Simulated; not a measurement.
**What other settings do to the phonons of NbTe2 monolayer (2H)**

Which inputs matter for the phonons of NbTe2 monolayer (2H), and which break the run?

Method: DFT PBE, scalar-relativistic, plane waves, PAW.

## 1. Set-up

The cell holds 3 atoms: 1 Nb and 2 Te. Its edges and angles: a = 3.694 Å, b = 3.694 Å, c = 31.000 Å, α = 90.0°, β = 90.0°, γ = 120.0°. Vacuum lies along c.

## 2. Modes at Γ

The cell comes from relaxations at this level that are not shown. The zone centre comes first: it holds the modes that light can see, as far as symmetry allows. No field response is asked, since the mesh shows no gap.

input.yaml reads:

```yaml
crystal:
  lattice:
    - [3.6941741295, 0.0, 0.0]
    - [-1.8470870647, 3.1992486421, 0.0]
    - [0.0, 0.0, 31.0]
  atoms:
    - { symbol: Nb, position: [0.3333333333, 0.6666666667, 0.3225806452] }
    - { symbol: Te, position: [0.6666666667, 0.3333333333, 0.3819730431] }
    - { symbol: Te, position: [0.6666666667, 0.3333333333, 0.2631882473] }
  periodic: [true, true, false]
kpoints:
  mp_grid: { grid: [18, 18, 1] }
hamiltonian:
  xc: pbe
scf:
  occupations: { method: methfessel_paxton, width: 0.15 }
output:
  eigenvalues: true
phonons:
  method: dfpt
```

On the command line:

```sh
$ dft run input.yaml --threads 8 --pin off --max-ram 14336MiB --backend cpu --events-out ev --progress --plain --runs-dir out
```

Numbers of over 12 decimals in the logs are rounded to 6 here.

What it wrote:

```text
Warning: crystal.symmetry: narrowed to the stabiliser of the run's FFT grids — unitary ops 12 → 6. A phonons.method: dfpt run fills in the rows of the dynamical matrix that it does not solve by its symmetry operations, which is exact only for operations that map its FFT grids onto themselves: filled in by any other, the frequencies could depend on the order in which like atoms are typed, or, by more than the grids' own error, on where the crystal sits among the grids' points. Excluded: 6 operations. The run can therefore solve more perturbations, solve them on more k-points, or both, and cost more. [rest of the remark cut]
Engine: dft, aarch64-unknown-linux-gnu
Pseudopotentials: kind: paw
Pseudopotential: Nb, paw, valence charge 13, recommended cutoff 420 eV (normal), Nb.paw
Pseudopotential: Te, paw, valence charge 16, recommended cutoff 420 eV (normal), Te.paw
Functional definition: PBE
  parameter kappa = 0.804
  parameter beta = 0.066725
  exchange = pbe_x(kappa = kappa, mu = beta*pi^2/3)
  correlation = pbe_c(beta = beta)
Crystal: 3 atoms, lattice volume = 366.376 Å³
Basis set: ecut = 420 eV, 7195 PW (Γ), exchange–correlation on 50×50×432 points (8 copies of the dense FFT grid, shifted against one another)
Bands: 27, of which v1, the nominal top of the filled ones, is band 23 counted from 1 (22 counted from 0)
Symmetry: 12 space group operations
k-points: 91 of 324 (irreducible under 2 space group operations, time reversal used)
Non-local potential: Nb, projectors of the file, l = 0: 3, l = 1: 2, l = 2: 2, l = 3: 1
Non-local potential: Te, projectors of the file, l = 0: 2, l = 1: 2, l = 2: 2, l = 3: 2
PAW form: soft (Blöchl's): semilocal exchange-correlation on the pseudo side does not see the compensation charge
PAW one-centre angular grid: Nb, 590 points (default); XC on 64 Gauss nodes
PAW one-centre angular grid: Te, 590 points (default); XC on 64 Gauss nodes
Initial density: superposition of atomic densities (neutral atoms: chi_scale 0, normalization atom), corrected by the library's trained network
Initial wavefunctions: pseudopotential atomic-orbital guess
Functional: x = pbe(κ = 0.804, μ = 0.219515), c = pbe(β = 0.066725)
SCF iter   1: F=—  HF=-18513.478120 eV  |F-HF|=—  |Δ(HF+E_count)|=         —  Δρ=2.61e-3  dr2=9.54e-2  ethr=1.77e-3  ⟨swp⟩=13.0  Hψ=16857  notcnv=0
preconditioner: auto → LDOS  [metal: Δε(μ)=0.034 eV  Ē_g=6.634 eV  σ=0.150 eV  W_gap=0.19  n_scr=18 (ndim 8)  ℏωp=8.0 eV  f_vac=0.751  D(μ)=3.91/eV (n_scr^D=12)  β→1.0]
SCF iter   2: F=—  HF=-18513.475947 eV  |F-HF|=—  |Δ(HF+E_count)|=   2.17e-3  S|Δr|=    0.00e0  Δρ=1.36e-3  dr2=6.08e-3  ethr=2.12e-4  ⟨swp⟩=3.3  Hψ=4868  notcnv=0
SCF iter   3: F=—  HF=-18513.475856 eV  |F-HF|=—  |Δ(HF+E_count)|=   9.14e-5  S|Δr|=    0.00e0  Δρ=5.62e-4  dr2=2.96e-3  ethr=1.35e-5  ⟨swp⟩=3.1  Hψ=4968  notcnv=0
SCF iter   4: F=—  HF=-18513.475519 eV  |F-HF|=—  |Δ(HF+E_count)|=   3.37e-4  S|Δr|=    0.00e0  Δρ=2.00e-4  dr2=2.96e-4  ethr=6.59e-6  ⟨swp⟩=3.1  Hψ=5004  notcnv=0
SCF iter   5: F=—  HF=-18513.475481 eV  |F-HF|=—  |Δ(HF+E_count)|=   3.74e-5  S|Δr|=    0.00e0  Δρ=4.51e-5  dr2=1.87e-5  ethr=6.59e-7  ⟨swp⟩=3.4  Hψ=5063  notcnv=0
SCF iter   6: F=—  HF=-18513.475489 eV  |F-HF|=—  |Δ(HF+E_count)|=   7.72e-6  S|Δr|=    0.00e0  Δρ=1.02e-5  dr2=2.75e-7  ethr=4.15e-8  ⟨swp⟩=3.3  Hψ=4064  notcnv=0
SCF iter   7: F=—  HF=-18513.475572 eV  |F-HF|=—  |Δ(HF+E_count)|=   8.32e-5  S|Δr|=    0.00e0  Δρ=1.72e-6  dr2=7.86e-9  ethr=6.10e-10  ⟨swp⟩=3.8  Hψ=5596  notcnv=0
SCF iter   8: F=—  HF=-18513.475572 eV  |F-HF|=—  |Δ(HF+E_count)|=   8.57e-8  S|Δr|=    0.00e0  Δρ=3.29e-7  dr2=4.31e-10  ethr=1.75e-11  ⟨swp⟩=3.6  Hψ=5739  notcnv=0
SCF iter   9: F=—  HF=-18513.475572 eV  |F-HF|=—  |Δ(HF+E_count)|=   2.36e-9  S|Δr|=    0.00e0  Δρ=7.53e-8  dr2=3.01e-11  ethr=1.00e-12  ⟨swp⟩=3.0  Hψ=5624  notcnv=0
SCF iter  10: F=-18513.475572 eV  HF=-18513.475572 eV  |F-HF|=9.09e-11  |Δ(HF+E_count)|=  2.95e-10  S|Δr|=    0.00e0  Δρ=1.88e-8  dr2=1.07e-12  ethr=1.00e-12  ⟨swp⟩=13.9  Hψ=17051  notcnv=0
SCF 1 converged in 10 iterations: F = -18513.475572 eV  dr2 = 1.07e-12
  greatest PAW one-centre occupation: 0.998 electrons in one spin orbital (limit 2), on the Nb atom at site 0 (counted from 0), in its partial waves of l = 0
DFPT response loops at Γ: preconditioner auto → none (partly filled bands, converged f_vac=0.748); β = 0.50; Broyden in place of MSR1
SCF converged after 10 iterations
Stability not checked: this state was not tested for a lower state beside it, because cold or Methfessel-Paxton smearing, or corrected tetrahedra, fill the levels in a way that the test cannot read (fill_not_monotonic; see scf.lower_state_search)
Free energy (F): -18513.475572 eV
Harris-Foulkes:  -18513.475572 eV  (|F-HF|=9.09e-11)
Internal energy: -18513.471672 eV  (E = F + TS)
E sigma→0 (E₀):  -18513.474597 eV
Entropy (-TS):   -0.003900 eV (-1.300 meV/atom)
Fermi energy:    -5.014292 eV
--- Per-component energies (eV) ---
  E_band       = -1316.238411
  E_kinetic    = 753.703707
  E_local      = -94170.219818  (includes V_loc(G=0)·N_el)
  E_nonlocal   = -500.172896
  E_hartree    = 46944.377692
  E_xc         = -423.309820
  E_vxc        = -420.161286  (∫ρ·V_xc dr)
  E_paw        = -12398.659367  (= ΣΔE_a)
  E_vpaw       = -868.143118  (= ΣTr[D̂ρ^β])
  E_aug_tail   = -0.000344  (compensation charges beyond the density's cutoff)
  E_ewald      = 41280.809175
  E_smearing   = -0.003900  (= −TS)
  E_closure    = 0.000000  (closes the sum)
  Σ components = -18513.475572   (vs F -18513.475572, Δ=0.00e0)
--- Band table (eV; the first three rows and the last of 91) ---
  k-point 0: bands = [... 19 lower, -6.3088, -5.4730, -5.4730, -4.7627, -2.0738, -2.0738, -1.8203, -1.8203]
  k-point 1: bands = [... 19 lower, -6.2791, -5.5360, -5.4706, -4.7717, -2.2076, -2.0324, -2.0181, -1.8904]
  k-point 2: bands = [... 19 lower, -6.1931, -5.7049, -5.5112, -4.8117, -2.4576, -2.4419, -2.0753, -1.8730]
  k-point 90: bands = [... 19 lower, -7.3868, -7.1965, -6.1325, -4.8737, -3.0388, -2.6796, -2.3687, -1.0723]
--- Phonons (Γ-DFPT): 6 representative perturbations + reference, on 91 of 324 k-points (Σ response iterations 32) ---
  ASR residual: 1.032e-4 → 0.000e0 eV/Å²; symmetrization residual: 4.893e-5 eV/Å²
  The last average, over the group as it would stand without the narrowing to the FFT grids, took up to 1.205e-5 eV/Å² of the zone centre's force constants
  ASR residual per site (eV/Å²): 1.03e-4 4.27e-5 1.81e-5
  Γ frequencies (cm⁻¹): 0.00 0.00 0.00 90.56 90.56 155.55 199.74 199.74 241.25
  non-analytic LO–TO correction: not included (Born effective charges unavailable; polar crystals: no LO–TO splitting at Γ)
```

Elapsed: 98 s, on 8 threads of Arm Neoverse V2, shared host; peak memory 3.1 GiB.

The column dr2 measures how far the density is from self-consistency, as an energy; F and HF (Harris–Foulkes) agree once it is small.

This step gave:

```yaml
gap_on_the_k_mesh: 0 eV
sum_rule_residual_before_enforcement: 1.03e-4 eV/Å²
point_group: -6m2
area_per_atom: 3.94 Å²
highest_optical_mode_at_the_zone_centre_no_lo_to_term: 241.2 cm⁻¹
lowest_optical_zone_centre_mode: 90.56 cm⁻¹
```

Patterns of degenerate modes are one choice out of their space. Modes at Γ, with each element's share of the kinetic energy:

| mode | frequency (cm⁻¹) | symmetry | Nb % | Te % |
| --- | --- | --- | --- | --- |
| 1 | 0.0 | acoustic | 27 | 73 |
| 2 | 0.0 | acoustic | 27 | 73 |
| 3 | 0.0 | acoustic | 27 | 73 |
| 4 | 90.6 | E'' | 0 | 100 |
| 5 | 90.6 | E'' | 0 | 100 |
| 6 | 155.6 | A1' | 0 | 100 |
| 7 | 199.7 | E' | 73 | 27 |
| 8 | 199.7 | E' | 73 | 27 |
| 9 | 241.2 | A2'' | 73 | 27 |

Displacements in mode 4 (90.6 cm⁻¹), the largest set to 1:
```
Nb1  0.00  0.00  0.00
Te2  0.19  1.00  0.00
Te3 -0.19 -1.00  0.00
```

Displacements in mode 6 (155.6 cm⁻¹), the largest set to 1:
```
Nb1  0.00  0.00  0.00
Te2  0.00  0.00  1.00
Te3  0.00  0.00 -1.00
```

Before it was imposed, the acoustic sum rule was missed by 1.0e-4 eV/Å². Small misses are needed for a sound result but don't prove that mesh and cutoff are converged. The lowest optical mode is real, 90.6 cm⁻¹.

## 3. Phonons on a q mesh

Stability and thermal properties need the whole zone. Linear response on a 4×4×1 q mesh gives force constants as far as a supercell of that size would.

input.yaml: that of step 2 with these lines changed.

```diff
@@ -11,3 +11,3 @@
 kpoints:
-  mp_grid: { grid: [18, 18, 1] }
+  mp_grid: { grid: [20, 20, 1] }
 hamiltonian:
@@ -20 +20,10 @@
   method: dfpt
+  qmesh: [4, 4, 1]
+  temperatures: { t_max: 1000, t_step: 50 }
+  qpath:
+    path:
+      - [0.0, 0.0, 0.0]
+      - [0.5, 0.0, 0.0]
+      - [0.33333333, 0.33333333, 0.0]
+      - [0.0, 0.0, 0.0]
+    npoints: 10
```

What it wrote:

```text
[...]
Crystal: 3 atoms, lattice volume = 366.376 Å³
Basis set: ecut = 420 eV, 7195 PW (Γ), exchange–correlation on 50×50×432 points (8 copies of the dense FFT grid, shifted against one another)
Bands: 27, of which v1, the nominal top of the filled ones, is band 23 counted from 1 (22 counted from 0)
Symmetry: 12 space group operations
k-points: 44 of 400 (irreducible under 6 space group operations, time reversal used)
[...]
SCF iter   1: F=—  HF=-18513.477978 eV  |F-HF|=—  |Δ(HF+E_count)|=         —  Δρ=2.60e-3  dr2=9.45e-2  ethr=1.77e-3  ⟨swp⟩=13.1  Hψ=8154  notcnv=0
[...]
SCF iter  10: F=-18513.475605 eV  HF=-18513.475605 eV  |F-HF|=1.02e-10  |Δ(HF+E_count)|=  4.07e-10  S|Δr|=    0.00e0  Δρ=2.59e-8  dr2=3.35e-12  ethr=1.00e-12  ⟨swp⟩=14.5  Hψ=8549  notcnv=0
SCF 1 converged in 10 iterations: F = -18513.475605 eV  dr2 = 3.35e-12
[...]
phonons: the bands overlap, so this run is a metal and interpolates without the dipole-dipole term. If the crystal is really an insulator or semiconductor, its LO-TO splitting is missing
NSCF: frozen V_eff on 44 k-points
[...]
DFPT response loops at q = (0, 0, 0) (fractional): preconditioner auto → none (partly filled bands, converged f_vac=0.748); β = 0.50; Broyden in place of MSR1
[...]
SCF converged after 10 iterations
[...]
Free energy (F): -18513.475605 eV
[...]
Internal energy: -18513.471789 eV  (E = F + TS)
E sigma→0 (E₀):  -18513.474651 eV
Entropy (-TS):   -0.003816 eV (-1.272 meV/atom)
Fermi energy:    -5.014232 eV
[...]
--- Band table (eV; the first three rows and the last of 44) ---
  k-point 0: bands = [... 19 lower, -6.3088, -5.4730, -5.4730, -4.7627, -2.0738, -2.0738, -1.8203, -1.8203]
  k-point 1: bands = [... 19 lower, -6.2847, -5.5243, -5.4703, -4.7698, -2.1846, -2.0283, -1.9967, -1.8774]
  k-point 2: bands = [... 19 lower, -6.2144, -5.6646, -5.4957, -4.7998, -2.4110, -2.3583, -2.0317, -1.9069]
  k-point 43: bands = [... 19 lower, -7.6715, -7.4838, -6.3752, -4.5386, -3.3743, -2.4790, -2.0746, -0.8023]
--- Phonons (Γ-DFPT): 6 representative perturbations + reference (Σ response iterations 29) ---
  ASR residual: 8.136e-5 → 0.000e0 eV/Å²; symmetrization residual: 4.188e-5 eV/Å²
[...]
ASR residual per site (eV/Å²): 8.14e-5 3.70e-5 3.29e-5
  Γ frequencies (cm⁻¹): 0.00 0.00 0.00 90.56 90.56 155.58 199.82 199.82 241.26
--- Phonons (arbitrary-q DFPT): 4 irreducible q on the 4×4×1 mesh ---
  q = [0.0000, 0.0000, 0.0000] (star 1, of the zone-centre solve; hermiticity 5.75e-6, symmetrization 5.26e-11, taken by the last average 8.89e-7): -0.00 0.00 0.00 90.56 90.56 155.58 199.82 199.82 241.26
  q = [0.0000, 0.2500, 0.0000] (star 6, 9 solved perturbations on 210 of 400 k-point pairs; hermiticity 6.35e-6, symmetrization 1.75e-9, taken by the last average 1.03e-6): -79.33 35.98 38.39 103.64 116.58 124.43 145.65 172.32 221.09
[...]
q = [0.2500, 0.2500, 0.0000] (star 6, 6 solved perturbations in 1830 linear systems a pass and spin channel, the states on 400 of 400 k-point pairs; hermiticity 3.38e-6, symmetrization 1.64e-9, taken by the last average 1.40e-6): 40.10 71.25 75.26 121.09 130.10 130.10 141.28 187.77 201.11
  sum rule: each row above includes the acoustic sum rule's correction from the zone centre's row sums; it moved no ω² by more than (0.49 cm⁻¹)²
  mesh force constants: q→R imaginary residual 2.93e-18; ASR residual 8.136e-5 → 0.000e0 eV/Å²; symmetrization residual 7.105e-15 eV/Å²
  interpolated dispersion: 31 rows × 9 modes
  density of states and harmonic sums: on the 20×20×1 q-mesh, interpolated from the force constants of a 4×4×1 supercell (no non-analytic term)
  largest difference from the sums on the solved wave vectors: F 2.02e-2 eV, S 2.15e-5 and C_V 1.29e-6 eV/K
  zero-point energy: 0.063703 eV/cell   skipped modes (ω ≤ 0): 34, of them read as no rigid motion or as one in doubt: 31 (7.275e-1 modes/cell left out, lowest -85.27 cm⁻¹)   left out of the sums: 8.17e-2 of the cell's modes: C_V's classical limit lies that fraction below 3 k_B per atom; for a crystal, a wire or a layer, F and S can be off by more, and a phonons.interpolated_qmesh denser along its periods is the remedy for the sampling
```

Wall time 14 min (8 threads); peak memory 7.6 GiB.

This step gave:

```
sum-rule residual before enforcement                    : 8.14e-5 eV/Å²
lowest frequency on the path                            : -85.27 cm⁻¹
highest frequency on the path or at a solved wavevector : 241.3 cm⁻¹
highest optical mode at the zone centre (no LO-TO term) : 241.3 cm⁻¹
lowest mode on the q mesh (acoustic modes at Γ apart)   : -79.33 cm⁻¹
```

Frequencies (cm⁻¹) solved at each irreducible wavevector; negative means imaginary. Frequencies by wavevector, by row:

| q in reciprocal lattice units | star | mode 1 | mode 2 | mode 3 | mode 4 | mode 5 | mode 6 | mode 7 | mode 8 | mode 9 |
| --- | --- | --- | --- | --- | --- | --- | --- | --- | --- | --- |
| 0 0 0 | 1 | 0 | 0 | 0 | 90.6 | 90.6 | 155.6 | 199.8 | 199.8 | 241.3 |
| 0 0.25 0 | 6 | -79.3 | 36 | 38.4 | 103.6 | 116.6 | 124.4 | 145.7 | 172.3 | 221.1 |
| 0 -0.5 0 | 3 | -34 | 71.9 | 76.5 | 109.9 | 130.5 | 138 | 142.5 | 182.1 | 200.8 |
| 0.25 0.25 0 | 6 | 40.1 | 71.2 | 75.3 | 121.1 | 130.1 | 130.1 | 141.3 | 187.8 | 201.1 |

Symmetry leaves 4 wavevectors to solve. The lowest mode among them, the acoustic zeros apart, lies at q = (0, 0.25, 0) and is imaginary, 79.3i cm⁻¹, so the energy falls along it. Between them the interpolated path dips to 85i cm⁻¹.

## 4. Test: fixed occupations

The change under test: fixed occupations. Fixed occupations suit insulators. Against the base run the input also has a 2×2×1 q mesh, a 18×18×1 k mesh and a cap on SCF iterations.

input.yaml: that of step 3 with these lines changed.

```diff
@@ -11,3 +11,3 @@
 kpoints:
-  mp_grid: { grid: [20, 20, 1] }
+  mp_grid: { grid: [18, 18, 1] }
 hamiltonian:
@@ -15,3 +15,4 @@
 scf:
-  occupations: { method: methfessel_paxton, width: 0.15 }
+  occupations: { method: fixed }
+  max_iter: 70
 output:
@@ -20,3 +21,3 @@
   method: dfpt
-  qmesh: [4, 4, 1]
+  qmesh: [2, 2, 1]
   temperatures: { t_max: 1000, t_step: 50 }
```

What it wrote:

```text
Error: inconsistent input (scf.occupations.method, magnetization): a σ = 0 step fill (method: fixed, or a smearing width below the step floor) cannot realise an odd electron count (45) without a locked total moment — the per-k integer fill puts the same N_el/2 bands in each spin channel; set magnetization.spin_polarized: true with magnetization.spin_locking.lock_magnetization: hard and an odd magnetization.initial_magnetization (the unpaired electron then fills one channel), or use a smearing method with a finite width, such as fermi_dirac
```

Wall time 0.05 s (8 threads); peak memory 0.076 GiB.

The input was rejected at the start.

The program's message: “Error: inconsistent input (scf.occupations.method, magnetization): a σ = 0 step fill (method: fixed, or a smearing width below the step floor) cannot realise an odd electron count (45) without a locke …”

The fault put into the input: fixed occupations on a metal.

## 5. Test: shifted k mesh

The change under test: shifted k mesh. A shifted mesh samples other points and can lower the symmetry. Against the base run the input also has a 2×2×1 q mesh and a 18×18×1 k mesh.

input.yaml: that of step 4 with these lines changed.

```diff
@@ -11,3 +11,3 @@
 kpoints:
-  mp_grid: { grid: [18, 18, 1] }
+  mp_grid: { grid: [18, 18, 1], shift: [0.5, 0.5, 0.5] }
 hamiltonian:
@@ -15,4 +15,3 @@
 scf:
-  occupations: { method: fixed }
-  max_iter: 70
+  occupations: { method: methfessel_paxton, width: 0.15 }
 output:
```

What it wrote:

```text
[...]
Crystal: 3 atoms, lattice volume = 366.376 Å³
Basis set: ecut = 420 eV, 7195 PW (Γ), exchange–correlation on 50×50×432 points (8 copies of the dense FFT grid, shifted against one another)
Bands: 27, of which v1, the nominal top of the filled ones, is band 23 counted from 1 (22 counted from 0)
Symmetry: 4 space group operations
k-points: 90 of 324 (irreducible under 2 space group operations, time reversal used)
[...]
SCF iter   1: F=—  HF=-18513.478171 eV  |F-HF|=—  |Δ(HF+E_count)|=         —  Δρ=2.61e-3  dr2=9.46e-2  ethr=1.77e-3  ⟨swp⟩=13.3  Hψ=16819  notcnv=0
[...]
SCF iter  10: F=-18513.475646 eV  HF=-18513.475646 eV  |F-HF|=5.09e-11  |Δ(HF+E_count)|=  3.38e-10  S|Δr|=    0.00e0  Δρ=2.86e-8  dr2=5.34e-12  ethr=1.00e-12  ⟨swp⟩=14.2  Hψ=17242  notcnv=0
SCF 1 converged in 10 iterations: F = -18513.475646 eV  dr2 = 5.34e-12
[...]
SCF converged after 10 iterations
[...]
Free energy (F): -18513.475646 eV
[...]
Internal energy: -18513.471856 eV  (E = F + TS)
E sigma→0 (E₀):  -18513.474698 eV
Entropy (-TS):   -0.003790 eV (-1.263 meV/atom)
Fermi energy:    -5.014004 eV
[...]
--- Band table (eV; the first three rows and the last of 90) ---
  k-point 0: bands = [... 19 lower, -6.2866, -5.5229, -5.4679, -4.7691, -2.1776, -2.0312, -1.9843, -1.8742]
  k-point 1: bands = [... 19 lower, -6.2155, -5.6832, -5.4785, -4.7997, -2.4159, -2.3562, -2.0380, -1.9040]
  k-point 2: bands = [... 19 lower, -6.0962, -5.9249, -5.5749, -4.8845, -2.7333, -2.5901, -2.2739, -1.7237]
  k-point 89: bands = [... 19 lower, -6.8888, -6.2745, -5.3506, -5.3344, -3.0157, -2.6766, -1.5538, -1.1230]
[...]
ASR residual: 2.678e-4 → 0.000e0 eV/Å²; symmetrization residual: 1.168e-4 eV/Å²
[...]
The mean over the crystal's operations that its state keeps, some of which do not keep the k mesh, moved the zone centre's force constants by up to 3.981e-3 eV/Å²
  ASR residual per site (eV/Å²): 2.68e-4 1.32e-4 1.73e-4
  Γ frequencies (cm⁻¹): 0.00 0.00 0.00 90.56 90.56 155.59 199.90 199.90 241.28
--- Phonons (arbitrary-q DFPT): 3 irreducible q on the 2×2×1 mesh ---
[...]
interpolated dispersion: 31 rows × 9 modes
[...]
```

Elapsed: 10 min, on 8 threads; peak memory 4.1 GiB; 81 min of CPU time.

Numbers from this step:

| Item | Value |
| --- | --- |
| sum-rule residual before enforcement | 2.68e-4 eV/Å² |
| lowest frequency on the path | -57.35 cm⁻¹ |
| lowest mode on the q mesh (acoustic modes at Γ apart) | -34.2 cm⁻¹ |

[end of part 1 of 2]

[Logs are printed without paths, hosts, clocks, repeated set-up lines and the standing remarks that a program may print on its own settings, such as how far it seeks lower states.]

[Hosts, paths, dates, database ids (printed as entryN), source tags and the programs' standing remarks are cut or masked in the printed files.]
